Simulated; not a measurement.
# Ba2Sn (model cell, started as cuprite): phonon inputs changed

Aim: a phonon run on Ba2Sn (model cell, started as cuprite) at the usual settings, then tests of other inputs against it.

Program: an electronic-structure code. Level of theory: DFT PBEsol, scalar-relativistic, plane waves, PAW. Results are calculated unless marked as measured.

The structure was built from a prototype and need not be the compound's stable phase.

**1. The starting structure**

The structure is cubic, space group Pn-3m (No. 224). Conventional cell: a = 7.479 Å, b = 7.479 Å, c = 7.479 Å, α = 90.00°, β = 90.00°, γ = 90.00°. Nearest to Sn lie 4 Ba at 3.24 Å. Ba has 2 Sn at 3.24 Å nearest. Farther neighbours are not listed.

**2. Phonons on a q mesh**

The cell comes from relaxations at this level that are not shown. The mesh has a single point along some directions, so zone-edge points there are not solved. Linear response on a 1×1×1 q mesh gives force constants as far as a supercell of that size would.

input.yaml

```yaml
crystal:
  lattice:
    - [7.4793971907, 0.0, 0.0]
    - [0.0, 7.4793971907, 0.0]
    - [0.0, 0.0, 7.4793971907]
  atoms:
    - { symbol: Sn, position: [0.0, 0.0, 0.0] }
    - { symbol: Sn, position: [0.5, 0.5, 0.5] }
    - { symbol: Ba, position: [0.25, 0.25, 0.25] }
    - { symbol: Ba, position: [0.75, 0.75, 0.25] }
    - { symbol: Ba, position: [0.75, 0.25, 0.75] }
    - { symbol: Ba, position: [0.25, 0.75, 0.75] }
kpoints:
  mp_grid: { grid: [4, 4, 4] }
hamiltonian:
  xc: pbesol
scf:
  occupations: { method: methfessel_paxton, width: 0.15 }
output:
  eigenvalues: true
phonons:
  method: dfpt
  qmesh: [1, 1, 1]
  temperatures: { t_max: 1000, t_step: 50 }
  qpath:
    path:
      - [[0.0, 0.0, 0.0], [0.0, 0.5, 0.0], [0.5, 0.5, 0.0], [0.0, 0.0, 0.0], [0.5, 0.5, 0.5], [0.0, 0.5, 0.0]]
      - [[0.5, 0.5, 0.5], [0.5, 0.5, 0.0]]
    npoints: 10
```

Launch:

```
$ dft run input.yaml --threads 8 --pin off --max-ram 14336MiB --backend cpu --events-out ev --progress --plain --runs-dir out
```

Numbers of over 12 decimals in the logs are rounded to 6 here.

Log:

```text
Engine: dft, aarch64-unknown-linux-gnu
Pseudopotentials: kind: paw
Pseudopotential: Sn, paw, valence charge 14, recommended cutoff 420 eV (normal), Sn.paw
Pseudopotential: Ba, paw, valence charge 10, recommended cutoff 420 eV (normal), Ba.paw
Functional definition: PBEsol
  exchange = pbesol_x
  correlation = pbesol_c
Crystal: 6 atoms, lattice volume = 418.408 Å³
Basis set: ecut = 420 eV, 8217 PW (Γ), exchange–correlation on 100×100×100 points (8 copies of the dense FFT grid, shifted against one another)
Bands: 41, of which v1, the nominal top of the filled ones, is band 34 counted from 1 (33 counted from 0)
Symmetry: 48 space group operations
k-points: 24 of 64 (irreducible under 2 space group operations, time reversal used)
Non-local potential: Sn, projectors of the file, l = 0: 2, l = 1: 2, l = 2: 2, l = 3: 2
Non-local potential: Ba, projectors of the file, l = 0: 3, l = 1: 2, l = 2: 2, l = 3: 2
PAW form: soft (Blöchl's): semilocal exchange-correlation on the pseudo side does not see the compensation charge
PAW frozen core: Sn, regenerated for the run's functional, and the local potential with it (the file was generated under x = pbe(κ = 0.804, μ = 0.219515), c = pbe(β = 0.066725))
PAW frozen core: Ba, regenerated for the run's functional, and the local potential with it (the file was generated under x = pbe(κ = 0.804, μ = 0.219515), c = pbe(β = 0.066725))
PAW one-centre angular grid: Sn, 590 points (default); XC on 64 Gauss nodes
PAW one-centre angular grid: Ba, 194 points (default); XC on 64 Gauss nodes
Initial density: superposition of atomic densities (neutral atoms: chi_scale 0, normalization atom), corrected by the library's trained network
Initial wavefunctions: pseudopotential atomic-orbital guess
Functional: x = pbesol(κ = 0.804, μ = 0.123457), c = pbesol(β = 0.046)
SCF iter   1: F=—  HF=-35349.225434 eV  |F-HF|=—  |Δ(HF+E_count)|=         —  Δρ=2.00e-3  dr2=2.94e-2  ethr=1.77e-3  ⟨swp⟩=11.1  Hψ=5065  notcnv=0
preconditioner: auto → Kerker (q_TF=auto, 2.015 Å⁻¹)  [metal: Δε(μ)=0.102 eV  Ē_g=3.007 eV  σ=0.150 eV  W_gap=0.47  n_scr=56 (ndim 8)  ℏωp=7.3 eV  f_vac=0.000  D(μ)=8.02/eV (n_scr^D=32)]
SCF iter   2: F=—  HF=-35349.220416 eV  |F-HF|=—  |Δ(HF+E_count)|=   5.02e-3  S|Δr|=    0.00e0  Δρ=1.22e-3  dr2=1.19e-2  ethr=4.33e-5  ⟨swp⟩=2.3  Hψ=1731  notcnv=0
SCF iter   3: F=—  HF=-35349.220051 eV  |F-HF|=—  |Δ(HF+E_count)|=   3.65e-4  S|Δr|=    0.00e0  Δρ=4.55e-4  dr2=2.54e-3  ethr=1.75e-5  ⟨swp⟩=2.5  Hψ=1706  notcnv=0
SCF iter   4: F=—  HF=-35349.220390 eV  |F-HF|=—  |Δ(HF+E_count)|=   3.39e-4  S|Δr|=    0.00e0  Δρ=3.50e-4  dr2=5.85e-4  ethr=3.74e-6  ⟨swp⟩=2.0  Hψ=1706  notcnv=0
SCF iter   5: F=—  HF=-35349.220257 eV  |F-HF|=—  |Δ(HF+E_count)|=   1.32e-4  S|Δr|=    0.00e0  Δρ=7.94e-5  dr2=4.95e-5  ethr=8.61e-7  ⟨swp⟩=2.0  Hψ=1707  notcnv=0
SCF iter   6: F=—  HF=-35349.220268 eV  |F-HF|=—  |Δ(HF+E_count)|=   1.01e-5  S|Δr|=    0.00e0  Δρ=2.40e-5  dr2=4.72e-6  ethr=7.28e-8  ⟨swp⟩=2.1  Hψ=1170  notcnv=0
SCF iter   7: F=—  HF=-35349.219983 eV  |F-HF|=—  |Δ(HF+E_count)|=   2.85e-4  S|Δr|=    0.00e0  Δρ=7.99e-6  dr2=5.25e-7  ethr=6.94e-9  ⟨swp⟩=2.1  Hψ=1718  notcnv=0
SCF iter   8: F=—  HF=-35349.219983 eV  |F-HF|=—  |Δ(HF+E_count)|=   3.13e-8  S|Δr|=    0.00e0  Δρ=2.15e-6  dr2=4.94e-8  ethr=7.73e-10  ⟨swp⟩=3.0  Hψ=1841  notcnv=0
SCF iter   9: F=—  HF=-35349.219983 eV  |F-HF|=—  |Δ(HF+E_count)|=  1.46e-10  S|Δr|=    0.00e0  Δρ=6.06e-7  dr2=3.16e-9  ethr=7.27e-11  ⟨swp⟩=2.0  Hψ=1133  notcnv=0
SCF iter  10: F=—  HF=-35349.219983 eV  |F-HF|=—  |Δ(HF+E_count)|=  3.35e-10  S|Δr|=    0.00e0  Δρ=1.29e-7  dr2=9.54e-11  ethr=4.65e-12  ⟨swp⟩=3.0  Hψ=1908  notcnv=0
SCF iter  11: F=-35349.219983 eV  HF=-35349.219983 eV  |F-HF|=1.46e-11  |Δ(HF+E_count)|=  7.28e-11  S|Δr|=    0.00e0  Δρ=3.30e-8  dr2=7.02e-12  ethr=1.00e-12  ⟨swp⟩=8.8  Hψ=6336  notcnv=0
SCF 1 converged in 11 iterations: F = -35349.219983 eV  dr2 = 7.02e-12
  greatest PAW one-centre occupation: 0.990 electrons in one spin orbital (limit 2), on the Sn atom at site 1 (counted from 0), in its partial waves of l = 2
phonons: the bands overlap, so this run is a metal and interpolates without the dipole-dipole term. If the crystal is really an insulator or semiconductor, its LO-TO splitting is missing
DFPT response loops at Γ: preconditioner auto → Kerker (q_TF=auto, 2.015 Å⁻¹) (partly filled bands, converged f_vac=0.000); β = 1.00, the filter's whole step (`scf.mixing.beta` (0.50) is not read by the response loops under this deck's `scf.mixing.preconditioner`; to damp them name `kerker` or `kerker_dos`, under which they read `scf.mixing.beta`, and type it under 1.00, their step now; both keys bind the ground state too); Broyden in place of MSR1
SCF converged after 11 iterations
Stability not checked: this state was not tested for a lower state beside it, because cold or Methfessel-Paxton smearing, or corrected tetrahedra, fill the levels in a way that the test cannot read (fill_not_monotonic; see scf.lower_state_search)
Free energy (F): -35349.219983 eV
Harris-Foulkes:  -35349.219983 eV  (|F-HF|=1.46e-11)
Internal energy: -35349.225952 eV  (E = F + TS)
E sigma→0 (E₀):  -35349.221475 eV
Entropy (-TS):   0.005969 eV (0.995 meV/atom)
Fermi energy:    3.969323 eV
--- Per-component energies (eV) ---
  E_band       = -743.450468
  E_kinetic    = 1043.008638
  E_local      = -5392.868686  (includes V_loc(G=0)·N_el)
  E_nonlocal   = 171.662720
  E_hartree    = 2509.134702
  E_xc         = -1419.198370
  E_vxc        = -727.174659  (∫ρ·V_xc dr)
  E_paw        = -28691.194352  (= ΣΔE_a)
  E_vpaw       = -856.347919  (= ΣTr[D̂ρ^β])
  E_aug_tail   = -0.000009  (compensation charges beyond the density's cutoff)
  E_ewald      = -3570.946006
  E_core_change = 1.175412  (= ΣΔE_core)
  E_smearing   = 0.005969  (= −TS)
  E_closure    = 0.000000  (closes the sum)
  Σ components = -35349.219983   (vs F -35349.219983, Δ=0.00e0)
--- Band table (eV; the first three rows and the last of 24) ---
  k-point 0: bands = [... 30 lower, 2.5195, 2.8485, 4.4518, 4.4518, 4.5432, 4.5432, 4.5432, 4.8861, ... 3 higher]
  k-point 1: bands = [... 30 lower, 2.7030, 2.9212, 3.9826, 3.9826, 4.1055, 4.5242, 4.5889, 5.0045, ... 3 higher]
  k-point 2: bands = [... 30 lower, 3.0985, 3.0985, 3.3887, 3.3887, 4.1156, 4.1156, 4.7304, 4.7304, ... 3 higher]
  k-point 23: bands = [... 30 lower, 2.5799, 3.6498, 3.6498, 3.6498, 4.2552, 4.2552, 4.2552, 5.4051, ... 3 higher]
--- Phonons (Γ-DFPT): 2 representative perturbations + reference, on 24 of 64 k-points (Σ response iterations 6) ---
  k mesh reduced under 2 symmetry operations, with k and −k counted as one. Each operation leaves every solved perturbation unchanged. A smaller set is not used because it would not reduce the number of displacements times k-points to solve
  ASR residual: 6.784e-5 → 0.000e0 eV/Å²; symmetrization residual: 2.307e-5 eV/Å²
  ASR residual per site (eV/Å²): 6.78e-5 6.78e-5 5.14e-5 5.14e-5 5.14e-5 5.14e-5
  Γ frequencies (cm⁻¹): -56.69 -56.69 -56.69 0.00 0.00 0.00 18.42 18.42 18.42 22.04 22.04 89.56 89.56 89.56 105.86 137.74 137.74 137.74
--- Phonons (arbitrary-q DFPT): 1 irreducible q on the 1×1×1 mesh ---
  q = [0.0000, 0.0000, 0.0000] (star 1, of the zone-centre solve; hermiticity 1.45e-5, symmetrization 7.66e-7): -56.69 -56.69 -56.69 -0.00 -0.00 0.00 18.42 18.42 18.42 22.04 22.04 89.56 89.56 89.56 105.86 137.74 137.74 137.74
  sum rule: each row above includes the acoustic sum rule's correction from the zone centre's row sums; it moved no ω² by more than (0.44 cm⁻¹)²
  mesh force constants: q→R imaginary residual 0.00e0; ASR residual 6.784e-5 → 0.000e0 eV/Å²; symmetrization residual 3.997e-15 eV/Å²
  interpolated dispersion: 62 rows × 18 modes
  density of states and harmonic sums: on the 9×9×9 q-mesh, interpolated from the force constants of a 1×1×1 supercell (no non-analytic term)
  largest difference from the sums on the solved wave vectors: F 2.57e-1 eV, S 3.42e-4 and C_V 8.56e-5 eV/K
  zero-point energy: 0.052897 eV/cell   skipped modes (ω ≤ 0): 235, of them read as no rigid motion or as one in doubt: 232 (6.989e0 modes/cell left out, lowest -56.69 cm⁻¹)   left out of the sums: 3.89e-1 of the cell's modes: C_V's classical limit lies that fraction below 3 k_B per atom; for a crystal, a wire or a layer, F and S can be off by more, and a phonons.interpolated_qmesh denser along its periods is the remedy for the sampling
```

Wall time 67 s (8 threads of Arm Neoverse N1, shared host); peak memory 2.5 GiB; 5.9 min of CPU time.

Reading the cycles: dr2 is the Hartree energy of the density residual (eV), the measure of convergence; HF is the Harris–Foulkes estimate of the energy, which meets the free energy F at convergence.

Numbers from this step:

```yaml
volume_per_atom: 69.73 Å³
gap_on_the_k_mesh: 0 eV
sum_rule_residual_before_enforcement: 6.78e-5 eV/Å²
point_group: m-3m
highest_optical_mode_at_the_zone_centre_no_lo_to_term: 137.7 cm⁻¹
lowest_optical_zone_centre_mode: -56.69 cm⁻¹
lowest_mode_on_the_q_mesh_acoustic_modes_at_gamma_apart: -56.69 cm⁻¹
highest_frequency_at_a_solved_wavevector_no_lo_to_term_at_gamma: 137.7 cm⁻¹
```

Frequencies (cm⁻¹) solved at each irreducible wavevector; negative means imaginary. Frequencies by wavevector, by row:

```csv
q in reciprocal lattice units,star,mode 1,mode 2,mode 3,mode 4,mode 16,mode 17,mode 18
0 0 0,1,-56.7,-56.7,-56.7,0,137.7,137.7,137.7
```

Symmetry leaves 1 wavevectors to solve. The lowest mode among them, the acoustic zeros apart, lies at Γ and is imaginary, 56.7i cm⁻¹, so the energy falls along it.

**3. Test: Fermi-Dirac smearing 0.025 eV**

The change under test: Fermi-Dirac smearing 0.025 eV. Smearing changes how the states near the Fermi level or the gap screen a displacement.

Changes to input.yaml since step 2:

```diff
@@ -17,3 +17,3 @@
 scf:
-  occupations: { method: methfessel_paxton, width: 0.15 }
+  occupations: { method: fermi_dirac, width: 0.025 }
 output:
```

Log:

```text
[...]
Crystal: 6 atoms, lattice volume = 418.408 Å³
Basis set: ecut = 420 eV, 8217 PW (Γ), exchange–correlation on 100×100×100 points (8 copies of the dense FFT grid, shifted against one another)
Bands: 41, of which v1, the nominal top of the filled ones, is band 34 counted from 1 (33 counted from 0)
[... 1 set-up line as in the run before ...]
k-points: 24 of 64 (irreducible under 2 space group operations, time reversal used)
[...]
SCF iter   1: F=—  HF=-35349.234477 eV  |F-HF|=—  |Δ(HF+E_count)|=         —  Δρ=2.01e-3  dr2=3.14e-2  ethr=1.77e-3  ⟨swp⟩=13.3  Hψ=5629  notcnv=0
[...]
SCF iter  11: F=-35349.228012 eV  HF=-35349.228012 eV  |F-HF|=7.28e-12  |Δ(HF+E_count)|=  7.28e-12  Δρ=1.64e-8  dr2=2.44e-12  ethr=1.00e-12  ⟨swp⟩=7.7  Hψ=4793  notcnv=0
SCF 1 converged in 11 iterations: F = -35349.228012 eV  dr2 = 2.44e-12
[...]
SCF converged after 11 iterations
Free energy (F): -35349.228012 eV
[...]
Internal energy: -35349.208813 eV  (E = F + TS)
E sigma→0 (E₀):  -35349.218413 eV
Entropy (-TS):   -0.019199 eV (-3.200 meV/atom)
Fermi energy:    3.969502 eV
[...]
--- Band table (eV; the first three rows and the last of 24) ---
  k-point 0: bands = [... 30 lower, 2.5155, 2.8481, 4.4520, 4.4520, 4.5375, 4.5375, 4.5375, 4.8854, ... 3 higher]
  k-point 1: bands = [... 30 lower, 2.6988, 2.9205, 3.9782, 3.9782, 4.1026, 4.5244, 4.5881, 5.0044, ... 3 higher]
  k-point 2: bands = [... 30 lower, 3.0934, 3.0934, 3.3853, 3.3853, 4.1139, 4.1139, 4.7305, 4.7305, ... 3 higher]
  k-point 23: bands = [... 30 lower, 2.5763, 3.6465, 3.6465, 3.6465, 4.2542, 4.2542, 4.2542, 5.4046, ... 3 higher]
[...]
ASR residual: 7.352e-5 → 0.000e0 eV/Å²; symmetrization residual: 2.026e-5 eV/Å²
  ASR residual per site (eV/Å²): 7.35e-5 7.35e-5 6.47e-5 6.47e-5 6.47e-5 6.47e-5
[...]
--- Phonons (arbitrary-q DFPT): 1 irreducible q on the 1×1×1 mesh ---
[...]
interpolated dispersion: 62 rows × 18 modes
[...]
```

It took 81 s on 8 threads; peak memory 2.4 GiB.

This step gave:

- sum-rule residual before enforcement: 7.35e-5 eV/Å²
- highest optical mode at the zone centre (no LO-TO term): 137.8 cm⁻¹
- lowest optical zone-centre mode: -55.12 cm⁻¹
- lowest mode on the q mesh (acoustic modes at Γ apart): -55.12 cm⁻¹
- highest frequency at a solved wavevector (no LO-TO term at Γ): 137.8 cm⁻¹

Frequencies (cm⁻¹) solved at each irreducible wavevector; negative means imaginary. Frequencies by wavevector, by row:

```csv
q in reciprocal lattice units,star,mode 1,mode 2,mode 3,mode 4,mode 16,mode 17,mode 18
0 0 0,1,-55.1,-55.1,-55.1,0,137.8,137.8,137.8
```

Patterns of degenerate modes are one choice out of their space. Modes at Γ, with each element's share of the kinetic energy (negative means imaginary):

```csv
mode,frequency (cm⁻¹),symmetry,Sn %,Ba %
1,-55.1,T1u,32,68
2,-55.1,T1u,32,68
3,-55.1,T1u,32,68
4,0.0,acoustic,30,70
5,0.0,acoustic,30,70
6,0.0,acoustic,30,70
7,13.2,Eu,0,100
8,13.2,Eu,0,100
9,18.7,T2u,0,100
10,18.7,T2u,0,100
11,18.7,T2u,0,100
12,87.9,T2g,100,0
13,87.9,T2g,100,0
14,87.9,T2g,100,0
15,105.8,A2u,0,100
16,137.8,T1u,38,62
17,137.8,T1u,38,62
18,137.8,T1u,38,62
```

Displacements in mode 3 (-55.1 cm⁻¹), the largest set to 1:
```
Sn1  0.00  1.00 -0.37
Sn2  0.00  1.00 -0.37
Ba3  0.38 -0.65  0.76
Ba4  0.83 -0.21 -0.45
Ba5 -0.83 -0.21 -0.45
Ba6 -0.38 -0.65  0.76
```

Displacements in mode 18 (137.8 cm⁻¹), the largest set to 1:
```
Sn1  0.00 -0.11  1.00
Sn2  0.00 -0.11  1.00
Ba3 -0.45 -0.46 -0.38
Ba4  0.57  0.56 -0.49
Ba5 -0.57  0.56 -0.49
Ba6  0.45 -0.46 -0.38
```

With Fermi-Dirac smearing 0.025 eV the modes on the same q mesh, paired by rank, move by up to 5.2 cm⁻¹.

**4. Test: finite displacements in a 3×3×3 supercell**

The change under test: finite displacements in a 3×3×3 supercell. Against the base run the input also has a cap on SCF iterations.

Changes to input.yaml since step 3:

```diff
@@ -17,3 +17,4 @@
 scf:
-  occupations: { method: fermi_dirac, width: 0.025 }
+  occupations: { method: methfessel_paxton, width: 0.15 }
+  max_iter: 80
 output:
@@ -21,4 +22,4 @@
 phonons:
-  method: dfpt
-  qmesh: [1, 1, 1]
+  method: fd
+  supercell: [3, 3, 3]
   temperatures: { t_max: 1000, t_step: 50 }
```

Log:

```text
Error: 3 input errors — fix all and re-run
  1. invalid value for `phonons.supercell`: axis 0: the count 3 must divide kpoints.mp_grid.grid dimension 4 — the displaced supercells solve the k-mesh folded onto them, whose points must be the deck's own; the next dimension that the batch's repeats divide is 6
  2. invalid value for `phonons.supercell`: axis 1: the count 3 must divide kpoints.mp_grid.grid dimension 4 — the displaced supercells solve the k-mesh folded onto them, whose points must be the deck's own; the next dimension that the batch's repeats divide is 6
  3. invalid value for `phonons.supercell`: axis 2: the count 3 must divide kpoints.mp_grid.grid dimension 4 — the displaced supercells solve the k-mesh folded onto them, whose points must be the deck's own; the next dimension that the batch's repeats divide is 6
```

Wall time 0.02 s (8 threads); peak memory 0.09 GiB.

The input was rejected at the start.

The program's message: “Error: 3 input errors — fix all and re-run
  1. invalid value for `phonons.supercell`: axis 0: the count 3 must divide kpoints.mp_grid.grid dimension 4 — the displaced supercells solve the k-mesh fold …”

The fault put into the input: a supercell that doesn't divide the k mesh.

**5. Results**

- highest optical mode at the zone centre (no LO-TO term), base: 138 cm⁻¹
- lowest optical zone-centre mode, base: -56.7 cm⁻¹
- highest optical mode at the zone centre (no LO-TO term), Fermi-Dirac smearing 0.025 eV: 138 cm⁻¹
- lowest optical zone-centre mode, Fermi-Dirac smearing 0.025 eV: -55.1 cm⁻¹

With Fermi-Dirac smearing 0.025 eV the modes on the same q mesh, paired by rank, move by up to 5.2 cm⁻¹. With finite displacements in a 3×3×3 supercell the run was refused at the start: a supercell that doesn't divide the k mesh. The base run itself has imaginary modes: it ran to its end, but the structure is not a minimum. The q mesh is too sparse to interpolate, so only the solved wavevectors are given. With no gap, or one that is small against the smearing, the frequencies hang on the k mesh and the smearing, most of all near Kohn anomalies. Spin-orbit coupling is left out, which can matter for the heavy elements here. The starting cell was built on a prototype and not taken from a measurement, so the phase need not exist. These are harmonic frequencies at zero temperature: anharmonic shifts, linewidths and thermal expansion are left out.

[Logs are printed without paths, hosts, clocks, repeated set-up lines and the standing remarks that a program may print on its own settings, such as how far it seeks lower states.]

[Hosts, paths, dates, database ids (printed as entryN), source tags and the programs' standing remarks are cut or masked in the printed files.]
